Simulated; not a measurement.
**Band extrema and thermoelectric coefficients of Zn3CdTe4 (ordered alloy, x = 0.75, cubic ordering, run in its primitive cell, cell built by hand)**

Wanted: the gap, valleys, effective masses and constant-relaxation-time transport of Zn3CdTe4 (ordered alloy, x = 0.75, cubic ordering, run in its primitive cell, cell built by hand).

Program: an electronic-structure code. Level of theory: DFT r2SCAN, scalar-relativistic, plane waves, PAW; PAW set soft_1. Results are calculated unless marked as measured.

The structure was built from a prototype and need not be the compound's stable phase.

### 1. Set-up

The structure is cubic, space group P-43m (No. 215). Conventional cell: a = 6.198 Å, b = 6.198 Å, c = 6.198 Å, α = 90.00°, β = 90.00°, γ = 90.00°. Zn has 4 Te at 2.68 Å nearest. Nearest to Cd lie 4 Te at 2.68 Å. Nearest to Te lie 3 Zn at 2.68 Å and 1 Cd at 2.68 Å. Farther neighbours and most contacts between anions are not listed.

### 2. A first look on a coarse mesh

A cheap first run: it tells metal from semiconductor and sets the mesh and the occupations of what follows.

The input, input.yaml:

```yaml
crystal:
  lattice:
    - [6.19775, 0.0, 0.0]
    - [0.0, 6.19775, 0.0]
    - [0.0, 0.0, 6.19775]
  atoms:
    - { symbol: Zn, position: [0.0, 0.0, 0.5] }
    - { symbol: Zn, position: [0.0, 0.5, 0.0] }
    - { symbol: Zn, position: [0.5, 0.0, 0.0] }
    - { symbol: Cd, position: [0.5, 0.5, 0.5] }
    - { symbol: Te, position: [0.25, 0.25, 0.75] }
    - { symbol: Te, position: [0.25, 0.75, 0.25] }
    - { symbol: Te, position: [0.75, 0.25, 0.25] }
    - { symbol: Te, position: [0.75, 0.75, 0.75] }
kpoints:
  mp_grid: { grid: [4, 4, 4] }
hamiltonian:
  xc: r2scan
  pseudopotentials: { kind: paw, paw: { folder: soft_1 } }
scf:
  occupations: { method: gaussian, width: 0.1 }
output:
  forces: true
  stress: true
  eigenvalues: true
```

The run is started by

```bash
dft run input.yaml --threads 8 --pin off --max-ram 16384MiB --backend cpu --events-out ev --progress --plain --runs-dir out
```

Numbers of over 12 decimals in the logs are rounded to 6 here.

What it wrote:

```text
Engine: dft, x86_64-unknown-linux-gnu
Pseudopotentials: kind: paw
Pseudopotential: Zn, paw, valence charge 12, recommended cutoff 500 eV (meta_gga), soft_1/Zn.paw
Pseudopotential: Cd, paw, valence charge 20, recommended cutoff 500 eV (meta_gga), soft_1/Cd.paw
Pseudopotential: Te, paw, valence charge 16, recommended cutoff 500 eV (meta_gga), soft_1/Te.paw
Functional definition: r2SCAN
  parameter k0 = 0.174
  parameter k1 = 0.065
  parameter a1 = 4.9479
  exchange = r2scan_x(k0 = k0, k1 = k1, a1 = a1)
  correlation = r2scan_c
Crystal: 8 atoms, lattice volume = 238.069 Å³
Basis set: ecut = 500 eV, 6031 PW (Γ), exchange–correlation on 192×192×192 points (64 copies of the dense FFT grid, shifted against one another)
Bands: 72, of which v1, the nominal top of the filled ones, is band 60 counted from 1 (59 counted from 0)
Symmetry: 24 space group operations
Space group: P-43m (ITA 215), of the structure as read, at distance tolerance 6.2e-5 Å
k-points: 10 of 64 (time reversal used)
Non-local potential: Zn, projectors of the file, l = 0: 2, l = 1: 2, l = 2: 3, l = 3: 1
Non-local potential: Cd, projectors of the file, l = 0: 3, l = 1: 2, l = 2: 2, l = 3: 1
Non-local potential: Te, projectors of the file, l = 0: 2, l = 1: 2, l = 2: 2, l = 3: 1
PAW form: soft (Blöchl's): semilocal exchange-correlation on the pseudo side does not see the compensation charge
PAW frozen core: Zn, regenerated for the run's functional (the file was generated under x = pbe(κ = 0.804, μ = 0.219515), c = pbe(β = 0.066725))
PAW frozen core: Cd, regenerated for the run's functional (the file was generated under x = pbe(κ = 0.804, μ = 0.219515), c = pbe(β = 0.066725))
PAW frozen core: Te, regenerated for the run's functional (the file was generated under x = pbe(κ = 0.804, μ = 0.219515), c = pbe(β = 0.066725))
PAW one-centre angular grid: Zn, 590 points (default); XC on 160 Gauss nodes
PAW one-centre angular grid: Cd, 590 points (default); XC on 160 Gauss nodes
PAW one-centre angular grid: Te, 590 points (default); XC on 160 Gauss nodes
Initial density: superposition of atomic densities (chi_scale 0.1, normalization cell, long waves kept (reshape's long-wave potential 0.01 eV rms))
Initial wavefunctions: pseudopotential atomic-orbital guess
Functional: x = r2scan, c = r2scan; τ floored in thin density (d = 2e-4 eV/Å³)
iter 1 solved again at ethr=1.13e-3 eV; its pass at ethr=3.10e-3 eV (dr2=1.35e0 eV) is discarded
SCF iter   1: F=—  HF=-46228.896234 eV  |F-HF|=—  |Δ(HF+E_count)|=         —  Δρ=3.32e-2  dr2=1.37e0  dr2_τ=2.34e-2  ethr=1.13e-3  ⟨swp⟩=1.5  Hψ=4179  notcnv=0
preconditioner: auto → Resta (q_TF=auto, 2.434 Å⁻¹)  ε∞=4.3  [insulator: Δε(μ)=1.342 eV  Ē_g=11.294 eV  σ=0.100 eV  W_gap=1.00  n_scr=56 (ndim 8)  ℏωp=20.4 eV  f_vac=0.081  D(μ)=0.00/eV (n_scr^D=0)  ε∞_Penn≈4.3]
SCF iter   2: F=—  HF=-46228.997511 eV  |F-HF|=—  |Δ(HF+E_count)|=   1.01e-1  Δρ=1.28e-2  dr2=2.58e-1  dr2_τ=7.35e-3  ethr=1.13e-3  ⟨swp⟩=3.1  Hψ=1260  notcnv=0
SCF iter   3: F=—  HF=-46229.086523 eV  |F-HF|=—  |Δ(HF+E_count)|=   8.90e-2  Δρ=8.63e-3  dr2=1.03e-1  dr2_τ=1.47e-3  ethr=2.15e-4  ⟨swp⟩=2.0  Hψ=1159  notcnv=0  defer=61
SCF iter   4: F=—  HF=-46229.097737 eV  |F-HF|=—  |Δ(HF+E_count)|=   1.12e-2  Δρ=2.31e-3  dr2=1.14e-2  dr2_τ=1.69e-4  ethr=8.58e-5  ⟨swp⟩=2.0  Hψ=1069  notcnv=0  defer=31
automatic band count: iteration 4 solves 69 bands in place of 72: the levels show a gap, and the empty bands left out lie too high to hold charge; the band table lists the bands solved (type scf.n_extra_bands for more)
SCF iter   5: F=—  HF=-46229.098624 eV  |F-HF|=—  |Δ(HF+E_count)|=   8.87e-4  Δρ=6.39e-4  dr2=1.07e-3  dr2_τ=2.52e-5  ethr=9.50e-6  ⟨swp⟩=2.0  Hψ=1121  notcnv=0  defer=31
SCF iter   6: F=—  HF=-46229.098940 eV  |F-HF|=—  |Δ(HF+E_count)|=   3.16e-4  Δρ=1.93e-4  dr2=1.20e-4  dr2_τ=2.58e-6  ethr=8.92e-7  ⟨swp⟩=2.0  Hψ=1249  notcnv=0  defer=31
SCF iter   7: F=—  HF=-46229.099011 eV  |F-HF|=—  |Δ(HF+E_count)|=   7.09e-5  Δρ=9.01e-5  dr2=2.37e-5  dr2_τ=1.58e-7  ethr=1.00e-7  ⟨swp⟩=2.0  Hψ=1021  notcnv=0  defer=31
SCF iter   8: F=—  HF=-46229.098948 eV  |F-HF|=—  |Δ(HF+E_count)|=   6.34e-5  Δρ=4.01e-5  dr2=1.86e-6  dr2_τ=1.15e-8  ethr=1.98e-8  ⟨swp⟩=2.0  Hψ=1019  notcnv=0  defer=31
SCF iter   9: F=-46229.098948 eV  HF=-46229.098948 eV  |F-HF|=1.70e-8  |Δ(HF+E_count)|=   8.32e-7  Δρ=7.08e-6  dr2=7.53e-8  dr2_τ=1.86e-9  ethr=8.33e-11  ⟨swp⟩=11.1  Hψ=3394  notcnv=0
SCF 1 converged in 9 iterations: F = -46229.098948 eV  dr2 = 7.53e-8
  greatest PAW one-centre occupation: 1.002 electrons in one spin orbital (limit 2), on the Cd atom at site 3 (counted from 0), in its partial waves of l = 0
SCF converged after 9 iterations
Free energy (F): -46229.098948 eV
Harris-Foulkes:  -46229.098948 eV  (|F-HF|=1.70e-8)
Internal energy: -46229.098948 eV  (E = F + TS)
E sigma→0 (E₀):  -46229.098948 eV
Fermi energy:    7.695533 eV
--- Per-component energies (eV) ---
  E_band       = -1693.659938
  E_kinetic    = 1565.083787
  E_local      = -17698.670535  (includes V_loc(G=0)·N_el)
  E_nonlocal   = 2867.560592
  E_hartree    = 7930.360811
  E_xc         = -806.974595
  E_vxc        = -799.701751  (∫ρ·V_xc dr)
  E_paw        = -28661.645503  (= ΣΔE_a)
  E_vpaw       = -3537.162957  (= ΣTr[D̂ρ^β])
  E_aug_tail   = 0.000316  (compensation charges beyond the density's cutoff)
  E_vtau       = 48.491136  (kinetic-family band-sum trace: ∫τ·v_τ [+ j·A + Jᵃ·Aᵃ] dr)
  E_ewald      = -11424.840701
  E_core_change = 0.026879  (= ΣΔE_core)
  E_smearing   = -0.000000  (= −TS)
  E_closure    = 0.000000  (closes the sum)
  Σ components = -46229.098948   (vs F -46229.098948, Δ=0.00e0)
--- Forces (eV/Å), atoms counted from 1 ---
  atom   1  Zn    -0.00000000     0.00000000     0.00000000
  atom   2  Zn    -0.00000000    -0.00000000     0.00000000
  atom   3  Zn    -0.00000000     0.00000000     0.00000000
  atom   4  Cd    -0.00000000     0.00000000     0.00000000
  atom   5  Te    -0.66740903    -0.66740903     0.66740903
  atom   6  Te    -0.66740903     0.66740903    -0.66740903
  atom   7  Te     0.66740903    -0.66740903    -0.66740903
  atom   8  Te     0.66740903     0.66740903     0.66740903
  max |Σ_I F_I| component: 1.11e-16 eV/Å
--- Stress (GPa, compression-positive) ---
        1.135860       0.000000      -0.000000
        0.000000       1.135860      -0.000000
        0.000000      -0.000000       1.135860
  P = ⅓ Tr σ = 1.1359 GPa (11.359 kbar)
--- Band table (eV; the first three rows and the last of 10) ---
  k-point 0: bands = [... 56 lower, 4.7521, 6.8944, 6.8944, 6.8944, 8.4898, 9.4653, 9.4653, 9.6424, ... 5 higher]
  k-point 1: bands = [... 56 lower, 4.9708, 5.6462, 6.4457, 6.4457, 9.4978, 9.7201, 10.1473, 10.2662, ... 5 higher]
  k-point 2: bands = [... 56 lower, 5.5629, 5.5629, 5.6731, 5.6731, 9.8587, 10.0527, 10.8384, 10.8725, ... 5 higher]
  k-point 9: bands = [... 56 lower, 5.9928, 6.0810, 6.0810, 6.0810, 8.9445, 8.9445, 8.9445, 9.5507, ... 5 higher]
```

Run time: 3.4 s. Hardware: 8 threads of INTEL XEON PLATINUM 8581C at 2.30GHz (Emerald Rapids), shared host; peak memory 1.5 GiB.

Reading the cycles: dr2 is the Hartree energy of the density residual (eV), the measure of convergence; HF is the Harris–Foulkes estimate of the energy, which meets the free energy F at convergence.

This step gave:

```
free energy                         : -46229.0989 eV
pressure                            : 1.136 GPa
energy per atom                     : -5778.6374 eV
volume per atom                     : 29.76 Å³/atom
VBM k                               : 0, 0, 0
CBM k                               : 0, 0, 0
gap on the ground-state mesh        : 1.595 eV
direct gap on the ground-state mesh : 1.595 eV
```

Force by atom:

```
atom  x (eV/Å)  y (eV/Å)  z (eV/Å)  size
 Zn1      0.00      0.00      0.00  0.00
 Zn2      0.00      0.00      0.00  0.00
 Zn3      0.00      0.00      0.00  0.00
 Cd4      0.00      0.00      0.00  0.00
 Te5     -0.67     -0.67      0.67  1.16
 Te6     -0.67      0.67     -0.67  1.16
 Te7      0.67     -0.67     -0.67  1.16
 Te8      0.67      0.67      0.67  1.16
```

The cell starts compressed (1.1 GPa), and the mesh shows a gap of 1.60 eV.

### 3. Rough relaxation

The start is far from rest, so a rough relaxation on the coarse mesh comes first.

input.yaml: that of step 2 with these lines changed.

```diff
@@ -25 +25,6 @@
   eigenvalues: true
+relax:
+  adjacent_minimum: "off"
+  f_tol: 0.05
+  max_steps: 80
+  cell: { stress_tol: 0.5 }
```

What it wrote:

```text
[...]
Crystal: 8 atoms, lattice volume = 238.069 Å³
Basis set: ecut = 500 eV, 6031 PW (Γ), exchange–correlation on 192×192×192 points (64 copies of the dense FFT grid, shifted against one another)
Bands: 72, of which v1, the nominal top of the filled ones, is band 60 counted from 1 (59 counted from 0)
Symmetry: 24 space group operations
[...]
k-points: 10 of 64 (time reversal used)
[...]
SCF iter   9: F=-46229.098948 eV  HF=-46229.098948 eV  |F-HF|=1.71e-8  |Δ(HF+E_count)|=   8.34e-7  Δρ=7.06e-6  dr2=7.49e-8  dr2_τ=1.85e-9  ethr=8.33e-11  ⟨swp⟩=13.2  Hψ=4115  notcnv=0
SCF 1 converged in 9 iterations: F = -46229.098948 eV  dr2 = 7.49e-8
[...]
relax step   1: F+E_penalty+E_count = -46229.09894837 eV  Δ(F+E_penalty+E_count) = +0.000e0 eV  max|allowed force component| = 6.674e-1 eV/Å  Δτ_max = 0.0000 Å  P = +1.136 GPa  Ω = 238.069 Å³  (9 SCF iters, dr2 threshold 1.00e-7 eV, accepted)
Crystal: 8 atoms, lattice volume = 243.918 Å³
Basis set: ecut = 500 eV, 6187 PW (Γ), exchange–correlation on 192×192×192 points (64 copies of the dense FFT grid, shifted against one another)
[...]
SCF iter   8: F=-46229.181890 eV  HF=-46229.181890 eV  |F-HF|=7.59e-8  |Δ(HF+E_count)|=   4.98e-7  Δρ=1.00e-5  dr2=1.65e-7  dr2_τ=3.81e-9  ethr=6.67e-10  ⟨swp⟩=9.7  Hψ=3955  notcnv=0
SCF 2 converged in 8 iterations: F = -46229.181890 eV  dr2 = 1.65e-7
relax step   2: F+E_penalty+E_count = -46229.18188972 eV  Δ(F+E_penalty+E_count) = -8.294e-2 eV  max|allowed force component| = 4.669e-1 eV/Å  Δτ_max = 0.1950 Å  P = -0.390 GPa  Ω = 243.918 Å³  energy of the carried Pulay correction = -1.328e-3 eV  (8 SCF iters, dr2 threshold 8.00e-7 eV, accepted)
Crystal: 8 atoms, lattice volume = 240.402 Å³
Basis set: ecut = 500 eV, 6043 PW (Γ), exchange–correlation on 192×192×192 points (64 copies of the dense FFT grid, shifted against one another)
[...]
SCF iter   8: F=-46229.336894 eV  HF=-46229.336894 eV  |F-HF|=3.12e-8  |Δ(HF+E_count)|=   1.30e-7  Δρ=8.13e-6  dr2=1.78e-7  dr2_τ=1.28e-9  ethr=6.67e-10  ⟨swp⟩=8.6  Hψ=3106  notcnv=0
SCF 3 converged in 8 iterations: F = -46229.336894 eV  dr2 = 1.78e-7
relax step   3: F+E_penalty+E_count = -46229.33689407 eV  Δ(F+E_penalty+E_count) = -1.550e-1 eV  max|allowed force component| = 5.209e-2 eV/Å  Δτ_max = 0.1000 Å  P = +0.212 GPa  Ω = 240.402 Å³  energy of the carried Pulay correction = -5.337e-4 eV  (8 SCF iters, dr2 threshold 8.00e-7 eV, accepted)
[...]
relax step   4: F+E_penalty+E_count = -46229.33895625 eV  Δ(F+E_penalty+E_count) = -2.062e-3 eV  max|allowed force component| = 1.661e-4 eV/Å  Δτ_max = 0.0090 Å  P = +0.049 GPa  Ω = 241.156 Å³  energy of the carried Pulay correction = -7.051e-4 eV  (6 SCF iters, dr2 threshold 1.70e-7 eV, accepted)
[...]
SCF iter   4: F=-46229.339662 eV  HF=-46229.339662 eV  |F-HF|=4.42e-9  |Δ(HF+E_count)|=   2.47e-8  Δρ=9.72e-7  dr2=1.72e-9  dr2_τ=9.28e-11  ethr=6.67e-12  ⟨swp⟩=7.2  Hψ=3423  notcnv=0
SCF 5 converged in 4 iterations: F = -46229.339662 eV  dr2 = 1.72e-9
relax step   5: F+E_penalty+E_count = -46229.33966151 eV  Δ(F+E_penalty+E_count) = -7.053e-4 eV  max|allowed force component| = 1.851e-4 eV/Å  Δτ_max = 0.0000 Å  P = +0.051 GPa  Ω = 241.156 Å³  stress off target by 5.14e-2 GPa  SCF on the basis re-selected at this cell (its energy is not comparable with the rows above)  (4 SCF iters)
basis re-selected at this cell: Δ(F+E_penalty+E_count) = -7.053e-4 eV, ΔP = +0.002 GPa vs the last step (what re-selecting the basis moved, of the pressure what is left beyond the Pulay correction that the steps carried, after the strain that the cell walked since its last selection, with what the two solves' SCF thresholds leave and, on support functions, any second-order correction that the steps lacked; it is no m [...]
SCF converged after 4 iterations
Free energy (F): -46229.339662 eV
[...]
Internal energy: -46229.339662 eV  (E = F + TS)
E sigma→0 (E₀):  -46229.339662 eV
Fermi energy:    7.475269 eV
[...]
--- Forces (eV/Å), atoms counted from 1 ---
  atom   1  Zn     0.00000000    -0.00000000    -0.00000000
  atom   2  Zn    -0.00000000    -0.00000000    -0.00000000
  atom   3  Zn     0.00000000    -0.00000000    -0.00000000
  atom   4  Cd     0.00000000    -0.00000000    -0.00000000
  atom   5  Te     0.00018507     0.00018507    -0.00018507
  atom   6  Te     0.00018507    -0.00018507     0.00018507
  atom   7  Te    -0.00018507     0.00018507     0.00018507
  atom   8  Te    -0.00018507    -0.00018507    -0.00018507
  max |Σ_I F_I| component: 3.41e-17 eV/Å
--- Stress (GPa, compression-positive) ---
        0.051376      -0.000000       0.000000
       -0.000000       0.051376       0.000000
       -0.000000       0.000000       0.051376
  P = ⅓ Tr σ = 0.0514 GPa (0.514 kbar)
--- Band table (eV; the first three rows and the last of 10) ---
  k-point 0: bands = [... 56 lower, 4.6310, 6.7038, 6.7038, 6.7038, 8.2396, 9.2215, 9.5029, 9.5029, ... 8 higher]
  k-point 1: bands = [... 56 lower, 4.8456, 5.4778, 6.2929, 6.2929, 9.3169, 9.4677, 9.9430, 10.2809, ... 8 higher]
  k-point 2: bands = [... 56 lower, 5.3480, 5.3480, 5.6264, 5.6264, 9.6726, 9.8980, 10.6294, 10.6485, ... 8 higher]
  k-point 9: bands = [... 56 lower, 5.7991, 6.0134, 6.0134, 6.0134, 8.8158, 8.8158, 8.8158, 9.0856, ... 8 higher]
--- Relaxed structure (4 steps of the walk, 4 accepted, 1 SCFs on fresh bases) ---
  F+E_penalty+E_count = -46229.33966151 eV   max|allowed force component| = 1.851e-4 eV/Å   (the final SCF, on the basis selected at the relaxed cell)
  cell:  # Å, volume = 241.1563 Å³
    - [6.224429, 0, 0]
    - [0, 6.224429, 0]
    - [0, 0, 6.224429]
  atoms:
    - { symbol: Zn, position: [0, -1.1195827363006297e-18, 0.5] }
    - { symbol: Zn, position: [0, 0.5, 0] }
    - { symbol: Zn, position: [0.5, -1.11958273630063e-18, 0] }
    - { symbol: Cd, position: [0.5, 0.5, 0.5] }
    - { symbol: Te, position: [0.240310, 0.240310, 0.759690] }
    - { symbol: Te, position: [0.240310, 0.759690, 0.240310] }
    - { symbol: Te, position: [0.759690, 0.240310, 0.240310] }
    - { symbol: Te, position: [0.759690, 0.759690, 0.759690] }
```

Elapsed: 14 s, on 8 threads; peak memory 1.5 GiB; 94 s of CPU time.

Relaxation path:

```
step  energy less that of the first step (eV)  largest force component (eV/Å)  pressure (GPa)  volume (Å³)
   1                                   0.0000                          0.6674            1.14       238.07
   2                                  -0.0829                          0.4669           -0.39       243.92
   3                                  -0.2379                          0.0521            0.21       240.40
   4                                  -0.2400                          0.0002            0.05       241.16
  5*                                  -0.2407                          0.0002            0.05       241.16
```

Relaxation steps marked * repeat the geometry before them on a plane-wave basis chosen anew for their cell, so energy and pressure can jump there.

Forces are held to the 24 operations that the run works with; a distortion that breaks them can't arise in this run.

```
conventional cell, symmetrised  before  after  change
                         a (Å)   6.198  6.224  +0.4 %
                         b (Å)   6.198  6.224  +0.4 %
                         c (Å)   6.198  6.224  +0.4 %
              volume (Å³/atom)   29.76  30.14  +1.3 %
```

The atoms that moved most (Å, as changes of fractional coordinates times the final cell):

```
atom      dx      dy      dz  length
 Te8   0.060   0.060   0.060   0.104
 Te7   0.060  -0.060  -0.060   0.104
 Te5  -0.060  -0.060   0.060   0.104
 Te6  -0.060   0.060  -0.060   0.104
```

Numbers from this step:

```
free energy                         : -46229.3397 eV
pressure                            : 0.05138 GPa
energy per atom                     : -5778.6675 eV
volume per atom                     : 30.14 Å³/atom
gap on the ground-state mesh        : 1.536 eV
direct gap on the ground-state mesh : 1.536 eV
```

The relaxation ends with a largest force component of 1.8e-4 eV/Å and a pressure of 0.05 GPa.

(Part 1 of 3 ends here.)

[Launcher and loader lines and one remark on files are left out of these logs.]

[Logs are printed without paths, hosts, clocks, repeated set-up lines and the standing remarks that a program may print on its own settings, such as how far it seeks lower states.]

[Hosts, paths, dates, database ids (printed as entryN), source tags and the programs' standing remarks are cut or masked in the printed files.]
